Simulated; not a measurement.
# V2CF2 monolayer: phonon inputs changed, part 2 of 2

Wanted: the effect of changed and faulty phonon settings on V2CF2 monolayer.

DFT PBE, scalar-relativistic, plane waves, PAW; PAW set soft_1.

So far, highest frequency on the path or at a solved wavevector (cm⁻¹): step 3 (response at finite wavevector) 771.

### 4. Test: SCF threshold 1e-05 eV

The change under test: SCF threshold 1e-05 eV. Left out, the threshold of a response run is 1e-10 eV or tighter, since second derivatives need a tighter ground state than energies do; the typed value is looser. Against the base run the input also has a 2×2×1 q mesh, a 18×18×1 k mesh and a cap on SCF iterations.

input.yaml reads:

```yaml
crystal:
  lattice:
    - [2.986102731, 0.0, 0.0]
    - [-1.4930513655, 2.5860408234, 0.0]
    - [0.0, 0.0, 33.2]
  atoms:
    - { symbol: C, position: [0.0, 0.0, 0.3012048193] }
    - { symbol: V, position: [0.3333333333, 0.6666666667, 0.331912456] }
    - { symbol: V, position: [0.6666666667, 0.3333333333, 0.2704971826] }
    - { symbol: F, position: [0.6666666667, 0.3333333333, 0.3704953277] }
    - { symbol: F, position: [0.3333333333, 0.6666666667, 0.2319143109] }
  periodic: [true, true, false]
kpoints:
  mp_grid: { grid: [18, 18, 1] }
hamiltonian:
  xc: pbe
  pseudopotentials: { kind: paw, paw: { folder: soft_1 } }
scf:
  occupations: { method: methfessel_paxton, width: 0.2 }
  max_iter: 90
  convergence: { dr2_threshold: 1.0e-05 }
output:
  eigenvalues: true
phonons:
  method: dfpt
  qmesh: [2, 2, 1]
  temperatures: { t_max: 1000, t_step: 50 }
  qpath:
    path:
      - [0.0, 0.0, 0.0]
      - [0.5, 0.0, 0.0]
      - [0.33333333, 0.33333333, 0.0]
      - [0.0, 0.0, 0.0]
    npoints: 10
```

The run is started by

```bash
$ dft run input.yaml --threads 4 --pin off --max-ram 16384MiB --backend cpu --events-out ev --progress --plain --runs-dir out
```

Numbers of over 12 decimals in the logs are rounded to 6 here.

What it wrote:

```text
Warning: crystal.symmetry: narrowed to the stabiliser of the run's FFT grids — unitary ops 12 → 6. A phonons.method: dfpt run fills in the rows of the dynamical matrix that it does not solve by its symmetry operations, which is exact only for operations that map its FFT grids onto themselves: filled in by any other, the frequencies could depend on the order in which like atoms are typed, or, by more than the grids' own error, on where the crystal sits among the grids' points. Excluded: 6 operations. The run can therefore solve more perturbations, solve them on more k-points, or both, and cost more. [rest of the remark cut]
Engine: dft, aarch64-unknown-linux-gnu
Pseudopotentials: kind: paw
Pseudopotential: C, paw, valence charge 4, recommended cutoff 420 eV (normal), soft_1/C.paw
Pseudopotential: V, paw, valence charge 13, recommended cutoff 420 eV (normal), soft_1/V.paw
Pseudopotential: F, paw, valence charge 7, recommended cutoff 420 eV (normal), soft_1/F.paw
Functional definition: PBE
  parameter kappa = 0.804
  parameter beta = 0.066725
  exchange = pbe_x(kappa = kappa, mu = beta*pi^2/3)
  correlation = pbe_c(beta = beta)
Crystal: 5 atoms, lattice volume = 256.376 Å³
Basis set: ecut = 420 eV, 4851 PW (Γ), exchange–correlation on 40×40×450 points (8 copies of the dense FFT grid, shifted against one another)
Bands: 27, of which v1, the nominal top of the filled ones, is band 22 counted from 1 (21 counted from 0)
Symmetry: 12 space group operations
k-points: 37 of 324 (irreducible under 6 space group operations, time reversal used)
Non-local potential: C, projectors of the file, l = 0: 2, l = 1: 2, l = 2: 1
Non-local potential: V, projectors of the file, l = 0: 3, l = 1: 2, l = 2: 3, l = 3: 1
Non-local potential: F, projectors of the file, l = 0: 2, l = 1: 2, l = 2: 1
PAW form: soft (Blöchl's): semilocal exchange-correlation on the pseudo side does not see the compensation charge
PAW one-centre angular grid: C, 110 points (default); XC on 64 Gauss nodes
PAW one-centre angular grid: V, 590 points (default); XC on 64 Gauss nodes
PAW one-centre angular grid: F, 110 points (default); XC on 64 Gauss nodes
Initial density: superposition of atomic densities (neutral atoms: chi_scale 0, normalization atom)
Initial wavefunctions: pseudopotential atomic-orbital guess
Functional: x = pbe(κ = 0.804, μ = 0.219515), c = pbe(β = 0.066725)
SCF iter   1: F=—  HF=-7700.319261 eV  |F-HF|=—  |Δ(HF+E_count)|=         —  Δρ=7.43e-2  dr2=2.09e1  ethr=3.10e-3  ⟨swp⟩=12.5  Hψ=7230  notcnv=0
preconditioner: auto → LDOS  [metal: Δε(μ)=0.034 eV  Ē_g=10.569 eV  σ=0.200 eV  W_gap=0.14  n_scr=20 (ndim 8)  ℏωp=12.3 eV  f_vac=0.776  D(μ)=2.00/eV (n_scr^D=12)  β→1.0]
SCF iter   2: F=—  HF=-7701.050201 eV  |F-HF|=—  |Δ(HF+E_count)|=   7.31e-1  S|Δr|=    0.00e0  Δρ=9.59e-2  dr2=2.85e1  ethr=3.10e-3  ⟨swp⟩=8.3  Hψ=9919  notcnv=0
automatic band count: the SCF goes on with 32 bands, as 27 were too few: the levels above may hold too much charge
SCF iter   3: F=—  HF=-7695.343861 eV  |F-HF|=—  |Δ(HF+E_count)|=    5.71e0  S|Δr|=    0.00e0  Δρ=1.16e-2  dr2=2.10e-1  ethr=3.10e-3  ⟨swp⟩=4.9  Hψ=3597  notcnv=0  defer=58
SCF iter   4: F=—  HF=-7695.307694 eV  |F-HF|=—  |Δ(HF+E_count)|=   3.62e-2  S|Δr|=    0.00e0  Δρ=2.39e-3  dr2=8.20e-3  ethr=4.78e-4  ⟨swp⟩=3.2  Hψ=2674  notcnv=0  defer=65
SCF iter   5: F=—  HF=-7695.309589 eV  |F-HF|=—  |Δ(HF+E_count)|=   1.90e-3  S|Δr|=    0.00e0  Δρ=1.09e-3  dr2=2.44e-3  ethr=1.86e-5  ⟨swp⟩=3.4  Hψ=2421  notcnv=0  defer=65
SCF iter   6: F=—  HF=-7695.309125 eV  |F-HF|=—  |Δ(HF+E_count)|=   4.64e-4  S|Δr|=    0.00e0  Δρ=4.20e-4  dr2=4.37e-4  ethr=5.55e-6  ⟨swp⟩=3.1  Hψ=2173  notcnv=0  defer=65
iter 7 met the thresholds in force, and the SCF goes on: an eigenvalue changes by 41.98 meV, over its tolerance of 10.00 meV (output.eigenvalues, Limitations)
SCF iter   7: F=-7695.309063 eV  HF=-7695.309059 eV  |F-HF|=4.77e-6  |Δ(HF+E_count)|=   6.61e-5  S|Δr|=    0.00e0  Δρ=5.24e-5  dr2=2.70e-6  ethr=2.27e-8  ⟨swp⟩=35.6  Hψ=18801  notcnv=0
SCF iter   8: F=-7695.309064 eV  HF=-7695.309064 eV  |F-HF|=3.07e-7  |Δ(HF+E_count)|=   5.54e-6  S|Δr|=    0.00e0  Δρ=1.59e-5  dr2=6.24e-7  ethr=6.14e-9  ⟨swp⟩=20.9  Hψ=12012  notcnv=0
SCF 1 converged in 8 iterations: F = -7695.309064 eV  dr2 = 6.24e-7
[...]
phonons: the bands overlap, so this run is a metal and interpolates without the dipole-dipole term. If the crystal is really an insulator or semiconductor, its LO-TO splitting is missing
NSCF: frozen V_eff on 37 k-points
NSCF: frozen V_eff on 91 k-points
DFPT response loops at q = (0, 0, 0) (fractional): preconditioner auto → none (partly filled bands, converged f_vac=0.786); β = 0.50; Broyden in place of MSR1
NSCF: frozen V_eff on 182 k-points
DFPT response loops at q = (0, -0.5, 0) (fractional): mixed as the last ones told, above
```

It took 5 min on 4 threads of Arm Neoverse V2, shared host; peak memory 2 GiB.

The run was cut off at the time limit after its SCF cycle had converged; no result of it is taken.

The program's message: “Warning: r”

The fault put into the input: an SCF threshold too loose for phonons.

### 5. Test: cold smearing 0.2 eV

The change under test: cold smearing 0.2 eV. Smearing changes how the states near the Fermi level or the gap screen a displacement. Against the base run the input also has a 2×2×1 q mesh and a 18×18×1 k mesh.

input.yaml, as its differences from that of step 4:

```diff
@@ -18,5 +18,3 @@
 scf:
-  occupations: { method: methfessel_paxton, width: 0.2 }
-  max_iter: 90
-  convergence: { dr2_threshold: 1.0e-05 }
+  occupations: { method: cold, width: 0.2 }
 output:
```

What it wrote:

```text
Warning: crystal.symmetry: narrowed to the stabiliser of the run's FFT grids — unitary ops 12 → 6. A phonons.method: dfpt run fills in the rows of the dynamical matrix that it does not solve by its symmetry operations, which is exact only for operations that map its FFT grids onto themselves: filled in by any other, the frequencies could depend on the order in which like atoms are typed, or, by more than the grids' own error, on where the crystal sits among the grids' points. Excluded: 6 operations. The run can therefore solve more perturbations, solve them on more k-points, or both, and cost more. [rest of the remark cut]
Engine: dft, aarch64-unknown-linux-gnu
Pseudopotentials: kind: paw
Pseudopotential: C, paw, valence charge 4, recommended cutoff 420 eV (normal), soft_1/C.paw
Pseudopotential: V, paw, valence charge 13, recommended cutoff 420 eV (normal), soft_1/V.paw
Pseudopotential: F, paw, valence charge 7, recommended cutoff 420 eV (normal), soft_1/F.paw
Functional definition: PBE
  parameter kappa = 0.804
  parameter beta = 0.066725
  exchange = pbe_x(kappa = kappa, mu = beta*pi^2/3)
  correlation = pbe_c(beta = beta)
Crystal: 5 atoms, lattice volume = 256.376 Å³
Basis set: ecut = 420 eV, 4851 PW (Γ), exchange–correlation on 40×40×450 points (8 copies of the dense FFT grid, shifted against one another)
Bands: 27, of which v1, the nominal top of the filled ones, is band 22 counted from 1 (21 counted from 0)
Symmetry: 12 space group operations
k-points: 37 of 324 (irreducible under 6 space group operations, time reversal used)
Non-local potential: C, projectors of the file, l = 0: 2, l = 1: 2, l = 2: 1
Non-local potential: V, projectors of the file, l = 0: 3, l = 1: 2, l = 2: 3, l = 3: 1
Non-local potential: F, projectors of the file, l = 0: 2, l = 1: 2, l = 2: 1
PAW form: soft (Blöchl's): semilocal exchange-correlation on the pseudo side does not see the compensation charge
PAW one-centre angular grid: C, 110 points (default); XC on 64 Gauss nodes
PAW one-centre angular grid: V, 590 points (default); XC on 64 Gauss nodes
PAW one-centre angular grid: F, 110 points (default); XC on 64 Gauss nodes
Initial density: superposition of atomic densities (neutral atoms: chi_scale 0, normalization atom)
Initial wavefunctions: pseudopotential atomic-orbital guess
Functional: x = pbe(κ = 0.804, μ = 0.219515), c = pbe(β = 0.066725)
SCF iter   1: F=—  HF=-7700.318831 eV  |F-HF|=—  |Δ(HF+E_count)|=         —  Δρ=7.43e-2  dr2=2.09e1  ethr=3.10e-3  ⟨swp⟩=12.5  Hψ=7230  notcnv=0
preconditioner: auto → LDOS  [metal: Δε(μ)=0.034 eV  Ē_g=10.569 eV  σ=0.200 eV  W_gap=0.12  n_scr=20 (ndim 8)  ℏωp=12.3 eV  f_vac=0.776  D(μ)=2.00/eV (n_scr^D=12)  β→1.0]
SCF iter   2: F=—  HF=-7701.227936 eV  |F-HF|=—  |Δ(HF+E_count)|=   9.09e-1  S|Δr|=    0.00e0  Δρ=9.73e-2  dr2=2.94e1  ethr=3.10e-3  ⟨swp⟩=8.2  Hψ=9873  notcnv=0
automatic band count: the SCF goes on with 32 bands, as 27 were too few: they end inside the smearing window of the response
SCF iter   3: F=—  HF=-7695.355496 eV  |F-HF|=—  |Δ(HF+E_count)|=    5.87e0  S|Δr|=    0.00e0  Δρ=1.27e-2  dr2=2.73e-1  ethr=3.10e-3  ⟨swp⟩=4.9  Hψ=3593  notcnv=0  defer=62
SCF iter   4: F=—  HF=-7695.308292 eV  |F-HF|=—  |Δ(HF+E_count)|=   4.72e-2  S|Δr|=    0.00e0  Δρ=2.52e-3  dr2=9.33e-3  ethr=6.20e-4  ⟨swp⟩=3.2  Hψ=2691  notcnv=0  defer=67
SCF iter   5: F=—  HF=-7695.310065 eV  |F-HF|=—  |Δ(HF+E_count)|=   1.77e-3  S|Δr|=    0.00e0  Δρ=1.10e-3  dr2=2.57e-3  ethr=2.12e-5  ⟨swp⟩=3.2  Hψ=2313  notcnv=0  defer=68
SCF iter   6: F=—  HF=-7695.309607 eV  |F-HF|=—  |Δ(HF+E_count)|=   4.58e-4  S|Δr|=    0.00e0  Δρ=4.17e-4  dr2=4.41e-4  ethr=5.85e-6  ⟨swp⟩=3.5  Hψ=2438  notcnv=0  defer=68
SCF iter   7: F=—  HF=-7695.309537 eV  |F-HF|=—  |Δ(HF+E_count)|=   7.01e-5  S|Δr|=    0.00e0  Δρ=5.14e-5  dr2=3.17e-6  ethr=1.00e-6  ⟨swp⟩=3.4  Hψ=2172  notcnv=0  defer=68
SCF iter   8: F=—  HF=-7695.309527 eV  |F-HF|=—  |Δ(HF+E_count)|=   1.02e-5  S|Δr|=    0.00e0  Δρ=2.36e-5  dr2=1.25e-6  ethr=7.22e-9  ⟨swp⟩=3.9  Hψ=2910  notcnv=0  defer=68
SCF iter   9: F=—  HF=-7695.309527 eV  |F-HF|=—  |Δ(HF+E_count)|=   3.29e-7  S|Δr|=    0.00e0  Δρ=5.38e-6  dr2=6.38e-8  ethr=2.85e-9  ⟨swp⟩=3.4  Hψ=2185  notcnv=0  defer=68
SCF iter  10: F=—  HF=-7695.309527 eV  |F-HF|=—  |Δ(HF+E_count)|=   1.69e-7  S|Δr|=    0.00e0  Δρ=8.07e-7  dr2=1.35e-9  ethr=1.45e-10  ⟨swp⟩=3.5  Hψ=2364  notcnv=0  defer=68
SCF iter  11: F=—  HF=-7695.309528 eV  |F-HF|=—  |Δ(HF+E_count)|=   1.65e-8  S|Δr|=    0.00e0  Δρ=9.47e-8  dr2=1.56e-11  ethr=3.06e-12  ⟨swp⟩=4.3  Hψ=2800  notcnv=0  defer=68
SCF iter  12: F=-7695.309528 eV  HF=-7695.309528 eV  |F-HF|=1.55e-11  |Δ(HF+E_count)|=  1.56e-10  S|Δr|=    0.00e0  Δρ=2.10e-8  dr2=5.19e-13  ethr=1.00e-12  ⟨swp⟩=27.7  Hψ=10778  notcnv=0
SCF 1 converged in 12 iterations: F = -7695.309528 eV  dr2 = 5.19e-13
[...]
phonons: the bands overlap, so this run is a metal and interpolates without the dipole-dipole term. If the crystal is really an insulator or semiconductor, its LO-TO splitting is missing
NSCF: frozen V_eff on 37 k-points
NSCF: frozen V_eff on 91 k-points
DFPT response loops at q = (0, 0, 0) (fractional): preconditioner auto → none (partly filled bands, converged f_vac=0.786); β = 0.50; Broyden in place of MSR1
NSCF: frozen V_eff on 182 k-points
DFPT response loops at q = (0, -0.5, 0) (fractional): mixed as the last ones told, above
```

The job ended after 5 min (4 threads; peak memory 2 GiB).

The run was cut off at the time limit after its SCF cycle had converged; no result of it is taken.

The program's message: “Warning: r”

### 6. Test: a typed displacement of 0.01 Å

The change under test: a typed displacement of 0.01 Å. A short step drowns in force noise and a long one picks up anharmonic terms. Against the base run the input also has finite displacements, to which this key belongs, in place of linear response, in the unit cell and a 18×18×1 k mesh.

input.yaml, the sections that differ from step 5:

```yaml
scf:
  occupations: { method: methfessel_paxton, width: 0.2 }
phonons:
  method: fd
  supercell: [1, 1, 1]
  amplitude: 0.01
# crystal, kpoints, hamiltonian, output: as in step 5
```

What it wrote:

```text
[...]
Crystal: 5 atoms, lattice volume = 256.376 Å³
Basis set: ecut = 420 eV, 4851 PW (Γ), exchange–correlation on 40×40×450 points (8 copies of the dense FFT grid, shifted against one another)
Bands: 27, of which v1, the nominal top of the filled ones, is band 22 counted from 1 (21 counted from 0)
Symmetry: 12 space group operations
k-points: 37 of 324
[...]
SCF iter   1: F=—  HF=-7700.319266 eV  |F-HF|=—  |Δ(HF+E_count)|=         —  Δρ=7.43e-2  dr2=2.09e1  ethr=3.10e-3  ⟨swp⟩=12.5  Hψ=7230  notcnv=0
[...]
SCF iter  11: F=-7695.309065 eV  HF=-7695.309065 eV  |F-HF|=1.30e-10  |Δ(HF+E_count)|=   2.42e-8  S|Δr|=    0.00e0  Δρ=2.12e-7  dr2=8.90e-11  ethr=2.27e-12  ⟨swp⟩=25.6  Hψ=9441  notcnv=0
SCF 1 converged in 11 iterations: F = -7695.309065 eV  dr2 = 8.90e-11
[...]
Bands: 32, of which v1, the nominal top of the filled ones, is band 22 counted from 1 (21 counted from 0)
Symmetry: 2 space group operations
k-points: 91 of 324 (time reversal used)
[...]
iter 1 solved again at ethr=1.69e-6 eV; its pass at ethr=3.10e-3 eV (dr2=7.46e-4 eV) is discarded
[...]
SCF iter   7: F=-7695.307909 eV  HF=-7695.307909 eV  |F-HF|=1.82e-11  |Δ(HF+E_count)|=  5.23e-10  S|Δr|=    0.00e0  Δρ=1.30e-7  dr2=2.05e-11  ethr=1.00e-12  ⟨swp⟩=8.0  Hψ=14061  notcnv=0
SCF 2 converged in 7 iterations: F = -7695.307909 eV  dr2 = 2.05e-11
Symmetry: 6 space group operations
k-points: 37 of 324 (time reversal used)
[...]
SCF iter   9: F=-7695.308247 eV  HF=-7695.308247 eV  |F-HF|=8.73e-11  |Δ(HF+E_count)|=   4.93e-9  S|Δr|=    0.00e0  Δρ=6.61e-8  dr2=1.54e-11  ethr=1.00e-12  ⟨swp⟩=7.6  Hψ=5554  notcnv=0
SCF 3 converged in 9 iterations: F = -7695.308247 eV  dr2 = 1.54e-11
[...]
SCF iter   5: F=-7695.308247 eV  HF=-7695.308247 eV  |F-HF|=2.33e-10  |Δ(HF+E_count)|=   1.84e-9  S|Δr|=    0.00e0  Δρ=1.07e-7  dr2=1.42e-11  ethr=1.00e-12  ⟨swp⟩=7.9  Hψ=5595  notcnv=0
SCF 4 converged in 5 iterations: F = -7695.308247 eV  dr2 = 1.42e-11
[...]
SCF iter   8: F=-7695.308782 eV  HF=-7695.308782 eV  |F-HF|=3.95e-10  |Δ(HF+E_count)|=   3.48e-9  S|Δr|=    0.00e0  Δρ=6.28e-8  dr2=4.29e-12  ethr=1.00e-12  ⟨swp⟩=7.5  Hψ=13130  notcnv=0
SCF 5 converged in 8 iterations: F = -7695.308782 eV  dr2 = 4.29e-12
[...]
SCF iter   5: F=-7695.308790 eV  HF=-7695.308790 eV  |F-HF|=7.71e-10  |Δ(HF+E_count)|=   1.99e-9  S|Δr|=    0.00e0  Δρ=9.66e-8  dr2=1.74e-11  ethr=1.00e-12  ⟨swp⟩=7.5  Hψ=12929  notcnv=0
SCF 6 converged in 5 iterations: F = -7695.308790 eV  dr2 = 1.74e-11
[...]
SCF iter   9: F=-7695.308214 eV  HF=-7695.308214 eV  |F-HF|=1.64e-11  |Δ(HF+E_count)|=   1.34e-9  S|Δr|=    0.00e0  Δρ=4.13e-8  dr2=6.67e-12  ethr=1.00e-12  ⟨swp⟩=6.2  Hψ=11386  notcnv=0
SCF 7 converged in 9 iterations: F = -7695.308214 eV  dr2 = 6.67e-12
[...]
SCF iter   6: F=-7695.308204 eV  HF=-7695.308204 eV  |F-HF|=3.00e-11  |Δ(HF+E_count)|=  8.91e-11  S|Δr|=    0.00e0  Δρ=8.68e-8  dr2=1.79e-11  ethr=1.00e-12  ⟨swp⟩=6.8  Hψ=11996  notcnv=0
SCF 8 converged in 6 iterations: F = -7695.308204 eV  dr2 = 1.79e-11
SCF converged after 11 iterations
[...]
Free energy (F): -7695.309065 eV
[...]
Internal energy: -7695.309425 eV  (E = F + TS)
E sigma→0 (E₀):  -7695.309155 eV
Entropy (-TS):   0.000360 eV (0.072 meV/atom)
Fermi energy:    -5.334891 eV
[...]
--- Band table (eV; the first three rows and the last of 37) ---
  k-point 0: bands = [... 18 lower, -9.0219, -9.0219, -6.6428, -6.6428, -5.7845, -4.7721, -4.7721, -4.5194, ... 6 higher]
  k-point 1: bands = [... 18 lower, -9.1356, -9.0572, -6.6706, -6.5860, -5.7748, -4.7971, -4.7635, -4.5249, ... 6 higher]
  k-point 2: bands = [... 18 lower, -9.4194, -9.1455, -6.7733, -6.4282, -5.7301, -4.8444, -4.7359, -4.5304, ... 6 higher]
  k-point 36: bands = [... 18 lower, -10.5073, -9.3797, -5.9709, -5.6250, -5.6250, -4.3820, -4.3820, -4.0355, ... 6 higher]
  ° read free of the cell's end (the report's vacuum.weakly_bound_levels)
--- Phonons: 7 displaced members + reference (amplitude 0.01 Å, Σ member SCF iterations 49) ---
  symmetry images taken by strict's conditions (phonons.symmetry_images: auto; settled by no image being taken that strict refuses)
  ASR residual: 2.239e-3 → 0.000e0 eV/Å²; symmetrization residual: 1.213e-3 eV/Å²
  largest component of a force at the reference: 3.7e-6 eV/Å
  ASR residual per site (eV/Å²): 2.24e-3 1.18e-3 1.18e-3 3.68e-4 3.68e-4
[...]
```

Elapsed: 73 s, on 4 threads; peak memory 1 GiB; 4.7 min of CPU time.

Numbers from this step:

```yaml
sum_rule_residual_before_enforcement: 0.002239 eV/Å²
highest_optical_mode_at_the_zone_centre_no_lo_to_term: 759.1 cm⁻¹
lowest_optical_zone_centre_mode: 197.9 cm⁻¹
```

Patterns of degenerate modes are one choice out of their space. Modes at Γ, with each element's share of the kinetic energy:

```tsv
mode	frequency (cm⁻¹)	symmetry	C %	V %	F %
1	0.0	acoustic	8	67	25
2	0.0	acoustic	8	67	25
3	0.0	acoustic	8	67	25
4	197.9	Eg	0	11	89
5	197.9	Eg	0	11	89
6	220.0	Eu	1	24	75
7	220.0	Eu	1	24	75
8	272.5	Eg	0	89	11
9	272.5	Eg	0	89	11
10	292.2	A1g	0	41	59
11	453.5	A2u	0	26	74
12	525.1	A1g	0	59	41
13	634.7	A2u	92	7	1
14	759.1	Eu	91	9	0
15	759.1	Eu	91	9	0
```

With finite displacements and a typed displacement of 0.01 Å in place of linear response, the modes at Γ move by up to 0.1 cm⁻¹.

### 7. Summary of results

- highest optical mode at the zone centre (no LO-TO term), base: 759 cm⁻¹
- lowest optical zone-centre mode, base: 198 cm⁻¹
- highest optical mode at the zone centre (no LO-TO term), a typed displacement of 0.01 Å: 759 cm⁻¹
- lowest optical zone-centre mode, a typed displacement of 0.01 Å: 198 cm⁻¹

What this shows: With SCF threshold 1e-05 eV the run was stopped at its time limit after 297 s, which says nothing on the setting. With cold smearing 0.2 eV the run was stopped at its time limit after 297 s, which says nothing on the setting. With finite displacements and a typed displacement of 0.01 Å in place of linear response, the modes at Γ move by up to 0.1 cm⁻¹. With no gap, or one that is small against the smearing, the frequencies hang on the k mesh and the smearing, most of all near Kohn anomalies. The phonon runs are without spin polarisation, although V often carries a moment. In a sheet or slab the interpolated bending branch near Γ is rough, since the rotational sum rule isn't imposed. The starting cell was built on a prototype and not taken from a measurement. These are harmonic frequencies at zero temperature: anharmonic shifts, linewidths and thermal expansion are left out.

[Logs are printed without paths, hosts, clocks, repeated set-up lines and the standing remarks that a program may print on its own settings, such as how far it seeks lower states.]

[Hosts, paths, dates, database ids (printed as entryN), source tags and the programs' standing remarks are cut or masked in the printed files.]
